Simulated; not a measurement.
# λ, α²F and ρ(T) of TePd (P6_3/mmc), part 2 of 5

The plan: relax TePd (P6_3/mmc), check its phonons, and, if the lattice is stable, compute its Eliashberg function and ρ(T).

DFT PBEsol, scalar-relativistic, plane waves, PAW.

So far. Step 2 (Relaxing cell and atoms): The largest force is now zero by symmetry and the largest stress component 0.025 GPa. Step 3 (Relaxing tightly for phonons): The largest force is now zero by symmetry and the largest stress component 4.1e-4 GPa, small enough for phonons. The relaxed cell has a = 4.157, c = 5.612 Å (conventional setting).

### 4. Lattice stability: q 2×2×2, k 4×4×4

Couplings are defined for a stable lattice alone, so phonons come first.

Contents of input.yaml:

```yaml
crystal:
  lattice:
    - [4.1573515881, 0.0, 0.0]
    - [-2.078675794, 3.6003720878, 0.0]
    - [0.0, 0.0, 5.6121897228]
  atoms:
    - { symbol: Te, position: [0.3333333333, 0.6666666667, 0.25] }
    - { symbol: Te, position: [0.6666666667, 0.3333333333, 0.75] }
    - { symbol: Pd, position: [0.0, 0.0, 0.0] }
    - { symbol: Pd, position: [0.0, 0.0, 0.5] }
kpoints:
  mp_grid: { grid: [4, 4, 4] }
hamiltonian:
  xc: pbesol
scf:
  occupations: { method: methfessel_paxton, width: 0.2 }
output:
  eigenvalues: true
phonons:
  method: dfpt
  qmesh: [2, 2, 2]
  temperatures: { t_max: 1000, t_step: 50 }
  qpath:
    path:
      - [[0.0, 0.0, 0.0], [0.5, 0.0, 0.0], [0.33333333, 0.33333333, 0.0], [0.0, 0.0, 0.0], [0.0, 0.0, 0.5], [0.5, 0.0, 0.5], [0.33333333, 0.33333333, 0.5], [0.0, 0.0, 0.5]]
      - [[0.5, 0.0, 0.5], [0.5, 0.0, 0.0]]
      - [[0.33333333, 0.33333333, 0.5], [0.33333333, 0.33333333, 0.0]]
    npoints: 10
```

Run with:

```bash
dft run input.yaml --threads 8 --pin off --max-ram 16384MiB --backend cpu --events-out ev --progress --plain --runs-dir out
```

Numbers of over 12 decimals in the logs are rounded to 6 here.

Log:

```text
Warning: phonons: the dynamical matrix that this run interpolates holds no multipole term above the dipole-dipole one, and a site of this crystal is no centre of inversion, so its interpolated transverse optical and acoustic branches and sound speeds can stay off near Gamma, and the density of states and the thermodynamics with them. What a run solves at a wave vector of phonons.qpoints, Gamma apart, where the deck admits one, is free of this, and under fd what a larger phonons.supercell samples
[...]
Crystal: 4 atoms, lattice volume = 84.003 Å³
Basis set: ecut = 420 eV, 1633 PW (Γ), exchange–correlation on 60×60×80 points (8 copies of the dense FFT grid, shifted against one another)
Bands: 41, of which v1, the nominal top of the filled ones, is band 34 counted from 1 (33 counted from 0)
Symmetry: 24 space group operations
k-points: 12 of 64
[...]
SCF iter   1: F=—  HF=-27617.849138 eV  |F-HF|=—  |Δ(HF+E_count)|=         —  Δρ=1.04e-2  dr2=1.07e-1  ethr=1.77e-3  ⟨swp⟩=6.9  Hψ=1957  notcnv=0
[...]
SCF iter   9: F=-27617.826740 eV  HF=-27617.826740 eV  |F-HF|=3.64e-12  |Δ(HF+E_count)|=  1.09e-11  S|Δr|=    0.00e0  Δρ=2.60e-8  dr2=4.99e-13  ethr=1.00e-12  ⟨swp⟩=11.1  Hψ=2375  notcnv=0
SCF 1 converged in 9 iterations: F = -27617.826740 eV  dr2 = 4.99e-13
[...]
SCF iter   1: F=—  HF=-27617.826729 eV  |F-HF|=—  |Δ(HF+E_count)|=         —  Δρ=2.16e-7  dr2=1.19e-11  ethr=1.87e-8  ⟨swp⟩=4.1  Hψ=3515  notcnv=0
eigensolver tolerance schedule: the retry pair's looser diagonalisation over-reported the residual by 1075530.04 of it (diagonalisation noise at an unbounded share of the residual, at the tolerance the schedule requests for it); recorded, not acted on — ethr = c·dr2/N_el stays at c = 1.0e-1
[...]
SCF iter   2: F=—  HF=-27617.826740 eV  |F-HF|=—  |Δ(HF+E_count)|=   1.10e-5  S|Δr|=    0.00e0  Δρ=2.38e-7  dr2=1.41e-11  ethr=1.00e-12  ⟨swp⟩=3.4  Hψ=1173  notcnv=0
SCF iter   3: F=-27617.826740 eV  HF=-27617.826740 eV  |F-HF|=7.28e-12  |Δ(HF+E_count)|=    0.00e0  S|Δr|=    0.00e0  Δρ=1.10e-7  dr2=3.79e-12  ethr=1.00e-12  ⟨swp⟩=4.2  Hψ=1482  notcnv=0
SCF 2 converged in 3 iterations: F = -27617.826740 eV  dr2 = 3.79e-12
[...]
phonons: the bands overlap, so this run is a metal and interpolates without the dipole-dipole term. If the crystal is really an insulator or semiconductor, its LO-TO splitting is missing
NSCF: frozen V_eff on 12 k-points
WARN: eigensolver did not converge (k=0): 1 band(s) unlocked after 20 sweeps at ethr=1.66e-12 eV (storage-precision floor; scheduled 1.00e-12 eV) (lowest unlocked band 40, counted from 0; max residual 4.76e-6 eV among the unlocked bands, 4.76e-6 eV over every band; other slots of this pass that fall short are told together in one closing line; warning suppressed until the next SCF loop or pass starts)
[...]
DFPT response loops at q = (0, 0, 0) (fractional): preconditioner auto → Kerker (q_TF=auto, 2.634 Å⁻¹) (partly filled bands, converged f_vac=0.016); β = 1.00, the filter's whole step (`scf.mixing.beta` (0.50) is not read by the response loops under this deck's `scf.mixing.preconditioner`; to damp them name `kerker` or `kerker_dos`, under which they read `scf.mixing.beta`, and type it under 1.00, their step now; both keys bind the ground state too); Broyden in place of MSR1
[...]
SCF converged after 9 iterations
Stability not checked: this state was not tested for a lower state beside it, because cold or Methfessel-Paxton smearing, or corrected tetrahedra, fill the levels in a way that the test cannot read (fill_not_monotonic; see scf.lower_state_search)
Free energy (F): -27617.826740 eV
[...]
Internal energy: -27617.832323 eV  (E = F + TS)
E sigma→0 (E₀):  -27617.828136 eV
Entropy (-TS):   0.005583 eV (1.396 meV/atom)
Fermi energy:    14.895209 eV
[...]
--- Band table (eV; the first three rows and the last of 12) ---
  k-point 0: bands = [... 30 lower, 13.8588, 13.8588, 14.7646, 15.5066, 16.7534, 16.7534, 17.2058, 18.2929, ... 3 higher]
  k-point 1: bands = [... 30 lower, 13.9714, 14.2397, 14.7056, 14.7056, 16.5408, 16.5408, 18.0106, 19.3006, ... 3 higher]
  k-point 2: bands = [... 30 lower, 13.1054, 13.1054, 15.8348, 15.8348, 15.8348, 15.8348, 19.4461, 19.4461, ... 3 higher]
  k-point 11: bands = [... 30 lower, 12.5269, 12.5269, 13.2997, 13.2997, 16.5844, 16.5844, 19.7724, 19.7724, ... 3 higher]
--- Phonons (Γ-DFPT): 4 representative perturbations + reference (Σ response iterations 12) ---
  ASR residual: 8.688e-5 → 0.000e0 eV/Å²; symmetrization residual: 3.247e-5 eV/Å²
  ASR residual per site (eV/Å²): 2.63e-5 2.63e-5 8.69e-5 8.69e-5
  Γ frequencies (cm⁻¹): 0.00 0.00 0.00 79.53 79.53 94.21 94.21 122.99 138.58 138.58 139.68 193.40
--- Phonons (arbitrary-q DFPT): 4 irreducible q on the 2×2×2 mesh ---
  q = [0.0000, 0.0000, 0.0000] (star 1, of the zone-centre solve; hermiticity 7.27e-6, symmetrization 2.19e-10): -0.00 -0.00 0.00 79.53 79.53 94.21 94.21 122.99 138.58 138.58 139.68 193.40
  q = [0.0000, 0.0000, -0.5000] (star 1, 4 solved perturbations in 70 linear systems a pass and spin channel, the states on 24 of 64 k-point pairs; hermiticity 6.48e-6, symmetrization 2.02e-9): 52.31 52.31 52.31 52.31 107.49 107.49 140.93 140.93 140.93 140.93 161.49 161.49
[...]
sum rule: each row above includes the acoustic sum rule's correction from the zone centre's row sums; it moved no ω² by more than (0.47 cm⁻¹)²
  mesh force constants: q→R imaginary residual 2.08e-17; ASR residual 8.688e-5 → 0.000e0 eV/Å²; symmetrization residual 4.441e-15 eV/Å²
  interpolated dispersion: 93 rows × 12 modes
  density of states and harmonic sums: on the 18×18×12 q-mesh, interpolated from the force constants of a 2×2×2 supercell (no non-analytic term)
  largest difference from the sums on the solved wave vectors: F 1.49e-1 eV, S 1.97e-4 and C_V 4.80e-5 eV/K
  zero-point energy: 0.078039 eV/cell   skipped modes (ω ≤ 0): 57, of them read as no rigid motion or as one in doubt: 54 (1.937e-1 modes/cell left out, lowest -33.54 cm⁻¹)   left out of the sums: 1.62e-2 of the cell's modes: C_V's classical limit lies that fraction below 3 k_B per atom; for a crystal, a wire or a layer, F and S can be off by more, and a phonons.interpolated_qmesh denser along its periods is the remedy for the sampling
```

Wall time 23 s (8 threads of Arm Neoverse V2, shared host); peak memory 0.76 GiB.

Numbers from this step:

```
share of imaginary modes in the plain interpolation between solved wavevectors : 0.0137
highest frequency, solved or plainly interpolated                              : 201.8 cm⁻¹
```

Solved on the 2×2×2 mesh alone; all other wavevectors are interpolated. The phonon branches at the labelled points (cm⁻¹):

```csv
point,branch 1,branch 2,branch 3,branch 4,branch 9,branch 10,branch 11,branch 12
Γ,0,0,0,80,139,139,140,193
halfway,-22,38,72,85,128,141,141,197
M,-34,46,81,89,123,136,144,202
halfway,23,53,78,81,130,134,144,202
K,62,62,63,73,132,140,140,201
halfway,7,44,71,82,125,141,142,198
Γ,0,0,0,80,139,139,140,193
halfway,34,34,62,62,135,142,142,185
A,52,52,52,52,141,141,162,162
halfway,52,52,62,62,132,132,163,163
L,54,54,74,74,124,124,166,166
halfway,66,66,77,77,133,133,164,164
H,80,80,86,86,136,136,162,162
halfway,56,56,64,64,135,135,163,163
A,52,52,52,52,141,141,162,162
jump to L,54,54,74,74,124,124,166,166
halfway,14,59,78,83,125,136,145,192
M,-34,46,81,89,123,136,144,202
jump to H,80,80,86,86,136,136,162,162
halfway,71,71,77,77,136,138,138,190
K,62,62,63,73,132,140,140,201
```

Lowest modes at the softest wavevector of the mesh. The modes at q = (0.000, 0.500, 0.000) (shares of kinetic energy by element, %) (negative means imaginary):

```csv
mode,frequency (cm⁻¹),Te %,Pd %
1,-33.5,36,64
2,45.5,15,85
3,80.8,47,53
4,89.0,100,0
5,90.5,100,0
6,92.9,47,53
```

Displacements in mode 1 (-33.5 cm⁻¹), the largest set to 1, in the home cell:
```
Te1 -0.68  0.00  0.00
Te2  0.68  0.00  0.00
Pd3  1.00  0.00  0.00
Pd4  1.00  0.00  0.00
```

Displacements in mode 3 (80.8 cm⁻¹), the largest set to 1, in the home cell:
```
Te1  0.00  0.00 -1.00
Te2  0.00  0.00  1.00
Pd3  0.00 -0.60 -1.00
Pd4  0.00  0.60 -1.00
```

Among the solved wavevectors the lowest mode, translations apart, is -33.5 cm⁻¹, imaginary.

### 5. Phonons by linear response: q 3×3×2, k 6×6×4

An imaginary mode on so few k-points may come from the sampling, so the phonons are repeated with another q and k mesh.

Changes to input.yaml since step 4:

```diff
@@ -11,3 +11,3 @@
 kpoints:
-  mp_grid: { grid: [4, 4, 4] }
+  mp_grid: { grid: [6, 6, 4] }
 hamiltonian:
@@ -20,3 +20,3 @@
   method: dfpt
-  qmesh: [2, 2, 2]
+  qmesh: [3, 3, 2]
   temperatures: { t_max: 1000, t_step: 50 }
```

Log:

```text
[...]
Crystal: 4 atoms, lattice volume = 84.003 Å³
Basis set: ecut = 420 eV, 1633 PW (Γ), exchange–correlation on 60×60×80 points (8 copies of the dense FFT grid, shifted against one another)
Bands: 41, of which v1, the nominal top of the filled ones, is band 34 counted from 1 (33 counted from 0)
Symmetry: 24 space group operations
k-points: 21 of 144
[...]
SCF iter   1: F=—  HF=-27617.833471 eV  |F-HF|=—  |Δ(HF+E_count)|=         —  Δρ=9.64e-3  dr2=9.09e-2  ethr=1.77e-3  ⟨swp⟩=6.7  Hψ=3421  notcnv=0
[...]
SCF iter   9: F=-27617.814617 eV  HF=-27617.814617 eV  |F-HF|=7.28e-12  |Δ(HF+E_count)|=  9.46e-11  S|Δr|=    0.00e0  Δρ=8.71e-8  dr2=3.08e-12  ethr=1.00e-12  ⟨swp⟩=11.1  Hψ=4475  notcnv=0
SCF 1 converged in 9 iterations: F = -27617.814617 eV  dr2 = 3.08e-12
[...]
SCF iter   3: F=-27617.814617 eV  HF=-27617.814617 eV  |F-HF|=3.64e-12  |Δ(HF+E_count)|=  1.82e-11  S|Δr|=    0.00e0  Δρ=1.36e-7  dr2=3.75e-12  ethr=1.00e-12  ⟨swp⟩=4.2  Hψ=2701  notcnv=0
SCF 2 converged in 3 iterations: F = -27617.814617 eV  dr2 = 3.75e-12
[...]
SCF converged after 9 iterations
[...]
Free energy (F): -27617.814617 eV
[...]
Internal energy: -27617.796633 eV  (E = F + TS)
E sigma→0 (E₀):  -27617.810121 eV
Entropy (-TS):   -0.017984 eV (-4.496 meV/atom)
Fermi energy:    14.911310 eV
[...]
--- Band table (eV; the first three rows and the last of 21) ---
  k-point 0: bands = [... 30 lower, 13.8542, 13.8542, 14.7699, 15.5184, 16.7593, 16.7593, 17.2066, 18.2951, ... 3 higher]
  k-point 1: bands = [... 30 lower, 13.9738, 14.2483, 14.7055, 14.7055, 16.5459, 16.5459, 18.0130, 19.3041, ... 3 higher]
  k-point 2: bands = [... 30 lower, 13.1078, 13.1078, 15.8377, 15.8377, 15.8377, 15.8377, 19.4485, 19.4485, ... 3 higher]
  k-point 20: bands = [... 30 lower, 12.6231, 12.6231, 12.9869, 12.9869, 17.1283, 17.1283, 20.3485, 20.3485, ... 3 higher]
[...]
ASR residual: 6.689e-5 → 0.000e0 eV/Å²; symmetrization residual: 3.478e-5 eV/Å²
  ASR residual per site (eV/Å²): 4.01e-5 4.01e-5 6.69e-5 6.69e-5
[...]
--- Phonons (arbitrary-q DFPT): 6 irreducible q on the 3×3×2 mesh ---
[...]
interpolated dispersion: 93 rows × 12 modes
[...]
zero-point energy: 0.077897 eV/cell   skipped modes (ω ≤ 0): 3   left out of the sums: 6.43e-5 of the cell's modes: C_V's classical limit lies that fraction below 3 k_B per atom; for a crystal, a wire or a layer, F and S can be off by more, and a phonons.interpolated_qmesh denser along its periods is the remedy for the sampling
```

It took 76 s on 8 threads; peak memory 1.2 GiB.

This step gave:

* zero point energy: 0.07790 eV/cell
* share of imaginary modes in the plain interpolation between solved wavevectors: 0
* highest frequency, solved or plainly interpolated: 194.5 cm⁻¹
* Debye temperature (second moment): 208 K

Solved on the 3×3×2 mesh alone; all other wavevectors are interpolated. The phonon branches at the labelled points (cm⁻¹):

```csv
point,branch 1,branch 2,branch 3,branch 4,branch 9,branch 10,branch 11,branch 12
Γ,0,0,0,74,120,128,128,188
halfway,21,25,75,77,116,141,144,192
M,40,53,54,87,120,139,152,194
halfway,53,55,59,85,110,129,149,193
K,60,60,79,79,113,113,145,192
halfway,32,34,74,81,113,140,147,192
Γ,0,0,0,74,120,128,128,188
halfway,34,34,58,58,129,134,134,177
A,51,51,51,51,138,138,152,152
halfway,60,60,60,60,128,128,157,157
L,66,66,67,67,125,125,166,166
halfway,59,59,83,83,136,136,165,165
H,58,58,94,94,142,142,165,165
halfway,57,57,69,69,131,131,158,158
A,51,51,51,51,138,138,152,152
jump to L,66,66,67,67,125,125,166,166
halfway,50,59,60,85,119,143,148,186
M,40,53,54,87,120,139,152,194
jump to H,58,58,94,94,142,142,165,165
halfway,57,57,86,86,129,129,148,185
K,60,60,79,79,113,113,145,192
```

Lowest modes at the softest wavevector of the mesh. The modes at q = (-0.333, 0.000, 0.000) (shares of kinetic energy by element, %):

```csv
mode,frequency (cm⁻¹),Te %,Pd %
1,28.9,41,59
2,30.1,55,45
3,75.0,49,51
4,91.4,38,62
5,94.2,0,100
6,95.6,29,71
```

Displacements in mode 1 (28.9 cm⁻¹), the largest set to 1, in the home cell (x, y, z of the real part, then of the imaginary part):
```
Te1 -0.43  0.74  0.00  0.12 -0.20  0.00
Te2  0.11 -0.18  0.00  0.43 -0.75  0.00
Pd3 -0.58  1.00  0.00  0.00  0.01  0.00
Pd4 -0.58  1.00  0.00  0.00  0.01  0.00
```

Displacements in mode 6 (95.6 cm⁻¹), the largest set to 1, in the home cell (x, y, z of the real part, then of the imaginary part):
```
Te1  0.00  0.00 -0.37  0.00  0.00  0.48
Te2  0.00  0.00 -0.41  0.00  0.00  0.45
Pd3 -0.22 -0.13  0.98 -0.04 -0.02  0.17
Pd4  0.22  0.13  0.98  0.04  0.02  0.17
```

Among the solved wavevectors the lowest mode, translations apart, is 28.9 cm⁻¹, so these are real on this k mesh. This mesh lacks the wavevector at which the coarser one was unstable.

(Part 2 of 5 ends here.)

[Logs are printed without paths, hosts, clocks, repeated set-up lines and the standing remarks that a program may print on its own settings, such as how far it seeks lower states.]

[Hosts, paths, dates, database ids (printed as entryN), source tags and the programs' standing remarks are cut or masked in the printed files.]
